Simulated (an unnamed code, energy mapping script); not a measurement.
# CrTe in the zinc-blende structure: energy mapping under PBE+U (3.5 eV), part 2 of 2

Wanted: the magnetic order of CrTe in the zinc-blende structure, its couplings and an estimate of its ordering temperature, by PBE+U (3.5 eV).

PBE with U = 3.5 eV on Cr d, ortho-atomic projectors; plane waves, U on orthogonalised atomic orbitals unless named otherwise, collinear spin, no spin–orbit coupling.

So far. Step 8 (Run 5 (parallel; cell C, 6 atoms)): The run ends ferromagnetic. For each magnetic atom its energy differs from the parallel run of the first cell by -0.15 meV, an error that one common reference would have brought in. Step 9 (Order 6: uncompensated ++−, cell C of 6 atoms): The run ends ferrimagnetic, 142.06 meV a magnetic atom above the parallel order of its cell (energies taken at zero occupation width, not the printed F).

### 10. Run 7 (parallel; cell D, 6 atoms)

A new cell needs its own zero of energy.

This run holds the same structure in another cell (b 4.507 → 6.374 Å, c 11.040 → 7.807 Å, α 90.0 → 114.1°, β 90.0 → 106.8°, γ 120.0 → 90.0°).

File input.yaml:

```yaml
crystal:
  lattice:
    - [0.0, -3.18706341, -3.18706341]
    - [-6.37412682, 0.0, 0.0]
    - [3.18706341, 6.37412682, -3.18706341]
  atoms:
    - { symbol: Cr, position: [0.666666667, 0.666666667, 0.333333333], spin: 3.0 }
    - { symbol: Cr, position: [0.333333333, 0.333333333, 0.666666667], spin: 3.0 }
    - { symbol: Cr, position: [0.0, 0.0, 0.0], spin: 3.0 }
    - { symbol: Te, position: [0.166666667, 0.416666667, 0.333333333] }
    - { symbol: Te, position: [0.833333333, 0.083333333, 0.666666667] }
    - { symbol: Te, position: [0.5, 0.75, 0.0] }
magnetization:
  spin_polarized: true
kpoints:
  mp_grid: { grid: [9, 9, 9] }
hamiltonian:
  xc: pbe
  hubbard:
    sites:
      - { species: Cr, l: d, u_eff: 3.5 }
      - { site: 0, l: d, u_eff: 3.5, starting_ns: [{ spin: up, occupation_matrix: cr1_major }, { spin: down, occupation_matrix: cr1_minor }] }
      - { site: 1, l: d, u_eff: 3.5, starting_ns: [{ spin: up, occupation_matrix: cr1_major }, { spin: down, occupation_matrix: cr1_minor }] }
      - { site: 2, l: d, u_eff: 3.5, starting_ns: [{ spin: up, occupation_matrix: cr1_major }, { spin: down, occupation_matrix: cr1_minor }] }
    projectors: ortho-atomic
    occupation_matrices:
      cr1_major:
        matrix:
          - [0.974, 0.0, 0.0, 0.0, 0.0]
          - [0.0, 0.895, 0.0, 0.0, 0.0]
          - [0.0, 0.0, 0.895, 0.0, 0.0]
          - [0.0, 0.0, 0.0, 0.974, 0.0]
          - [0.0, 0.0, 0.0, 0.0, 0.895]
      cr1_minor:
        matrix:
          - [0.023, 0.0, 0.0, 0.0, 0.0]
          - [0.0, 0.058, 0.0, 0.0, 0.0]
          - [0.0, 0.0, 0.058, 0.0, 0.0]
          - [0.0, 0.0, 0.0, 0.023, 0.0]
          - [0.0, 0.0, 0.0, 0.0, 0.058]
scf:
  occupations: { method: fermi_dirac, width: 0.05 }
output:
  eigenvalues: true
```

The run is started by

```
$ dft run input.yaml --threads 4 --pin off --max-ram 8192MiB --backend cpu --events-out ev --progress --plain --runs-dir out
```

It took 2.7 min on 4 threads of Intel Xeon at 2.70GHz, shared host; peak memory 2.3 GiB.

The run ends ferromagnetic. For each magnetic atom its energy differs from the parallel run of the first cell by 0.39 meV, an error that one common reference would have brought in.

### 11. Run 8 (uncompensated ++−; cell D, 6 atoms)

This order reverses 6.67 of the 12 neighbours at 4.51 Å, 2.67 of the 6 neighbours at 6.37 Å and 8 of the 24 neighbours at 7.81 Å, counted for an average magnetic atom.

input.yaml, as its differences from that of step 10:

```diff
@@ -8,3 +8,3 @@
     - { symbol: Cr, position: [0.333333333, 0.333333333, 0.666666667], spin: 3.0 }
-    - { symbol: Cr, position: [0.0, 0.0, 0.0], spin: 3.0 }
+    - { symbol: Cr, position: [0.0, 0.0, 0.0], spin: -3.0 }
     - { symbol: Te, position: [0.166666667, 0.416666667, 0.333333333] }
@@ -23,3 +23,3 @@
       - { site: 1, l: d, u_eff: 3.5, starting_ns: [{ spin: up, occupation_matrix: cr1_major }, { spin: down, occupation_matrix: cr1_minor }] }
-      - { site: 2, l: d, u_eff: 3.5, starting_ns: [{ spin: up, occupation_matrix: cr1_major }, { spin: down, occupation_matrix: cr1_minor }] }
+      - { site: 2, l: d, u_eff: 3.5, starting_ns: [{ spin: up, occupation_matrix: cr1_minor }, { spin: down, occupation_matrix: cr1_major }] }
     projectors: ortho-atomic
```

Wall time 2.6 min (4 threads); peak memory 2.4 GiB.

The run ends ferrimagnetic, 259.17 meV a magnetic atom above the parallel order of its cell (energies taken at zero occupation width, not the printed F).

### 12. From energies to couplings

Each energy difference is a sum of couplings weighted by the pairs that the order reverses. A few near shells are fitted to the differences by least squares. Energies are those extrapolated to zero occupation width, not the free energies F.

The orders side by side; each is measured from the parallel order in the same cell and on the same mesh:

| order | atoms | energy (meV a magnetic atom) | moments (μB) | moments kept as typed | opposed neighbours at 4.51, 6.37, 7.81 Å |
| --- | --- | --- | --- | --- | --- |
| parallel in cell A | 4 | 0.00 | 3.94 | yes | 0, 0, 0 |
| compensated +− in cell A | 4 | 225.17 | 3.93 | yes | 6, 6, 12 |
| parallel in cell B | 4 | 0.00 | 3.94 | yes | 0, 0, 0 |
| compensated +− in cell B | 4 | 297.67 | 3.93 | yes | 8, 0, 16 |
| parallel in cell C | 6 | 0.00 | 3.94 | yes | 0, 0, 0 |
| uncompensated ++− in cell C | 6 | 142.06 | 3.92 to 3.94 | yes | 4, 4, 12 |
| parallel in cell D | 6 | 0.00 | 3.94 | yes | 0, 0, 0 |
| uncompensated ++− in cell D | 6 | 259.17 | 3.90 to 3.99 | yes | 6.67, 2.67, 8 |

The Heisenberg fit (each pair counts twice, positive J is ferromagnetic):

| pair | distance (Å) | neighbours | J (meV) |
| --- | --- | --- | --- |
| Cr–Cr | 4.51 | 12 | 20.6 |
| Cr–Cr | 6.37 | 6 | 0.152 |
| Cr–Cr | 7.81 | 24 | -0.979 |

Adding the shell at 9.01 Å gives 21, 0.16, -0.99 and -0.020 meV and a mean-field temperature of 1733 K, an exact solve that tests nothing.

The script's first fit left out a shell that the energies need; these couplings, and the temperatures drawn from them, were computed anew from the same energies.

In mean field these couplings order at 1734 K, at q = 0 (the pattern repeats with the chemical cell).

### 13. Finite temperature

Mean field ignores fluctuations and overstates the ordering temperature, so the model is also sampled. The heat capacity peaks where order sets in.

Classical unit spins with these couplings on 8×8×4 copies of a cell that holds the lowest order (512 spins), heat-bath sweeps, cooled from random directions, 300 sweeps to settle and 900 measured at each temperature.

| T (K) | order along the lowest pattern | net moment | heat capacity (k_B a spin) |
| --- | --- | --- | --- |
| 208 | 0.95 | 0.95 | 1.08 |
| 387 | 0.90 | 0.90 | 1.15 |
| 566 | 0.84 | 0.84 | 0.96 |
| 745 | 0.78 | 0.78 | 1.20 |
| 924 | 0.70 | 0.70 | 1.54 |
| 1102 | 0.59 | 0.59 | 1.69 |
| 1192 | 0.52 | 0.52 | 2.21 |
| 1281 | 0.41 | 0.41 | 2.44 |
| 1371 | 0.28 | 0.28 | 1.85 |
| 1550 | 0.14 | 0.14 | 0.66 |
| 1728 | 0.11 | 0.11 | 0.41 |
| 1907 | 0.09 | 0.09 | 0.29 |

The smoothed heat capacity peaks at 1254 K.

### 14. What came out

| Property | Result |
| --- | --- |
| lowest order tried | parallel |
| largest fitted value, Cr–Cr at 4.51 Å | 20.6 meV |
| ordering temperature, mean field | 1734 K |
| heat-capacity peak, Monte Carlo | 1254 K |

In words: Of the orders tried, CrTe in the zinc-blende structure prefers parallel moments under PBE+U (3.5 eV), and the heat capacity of the fitted model peaks near 1254 K (Monte Carlo, classical spins). The largest fitted coupling is the Cr–Cr pair at 4.51 Å, ferromagnetic at 21 meV, across a ligand at about 109°. The orders also reverse pairs at 9.01 Å, which are not fitted, so the fitted values hold their part too. With 4 differences for 3 couplings the fit misses by 0.13 meV at most, a small part of the spread. In the fitted orders moments change by up to 1.4 % against the parallel run of the same cell, so their size stays put. Every order is gapless on its mesh at this level. In a metal exchange reaches farther, and a short model of fixed moments is less apt. Monte Carlo puts the peak at 0.72 of the mean-field temperature, since mean field leaves out fluctuations. In tests on simple cubic and body-centred models such peaks lay 5 to 6 % under the bulk value. The parallel order holds 4 μB a magnetic atom, spin 2; the common factor (S+1)/S would raise the classical 1254 K to 1881 K, a correction that often overshoots. The cell was built from a prototype and relaxed; a distortion that needs a larger cell, or another structure that the compound may prefer, is not captured.

[Logs and program files are shortened in this print: banners, set-up blocks, solver, clock and traceback lines can be left out without a mark of their own.]

[Logs are printed without paths, hosts, clocks, repeated set-up lines and the standing remarks that a program may print on its own settings, such as how far it seeks lower states.]

[Hosts, paths, dates, database ids (printed as entryN), source tags and the programs' standing remarks are cut or masked in the printed files.]

[Where a cell is said to come from a database of computed structures, the database is the Materials Project.]
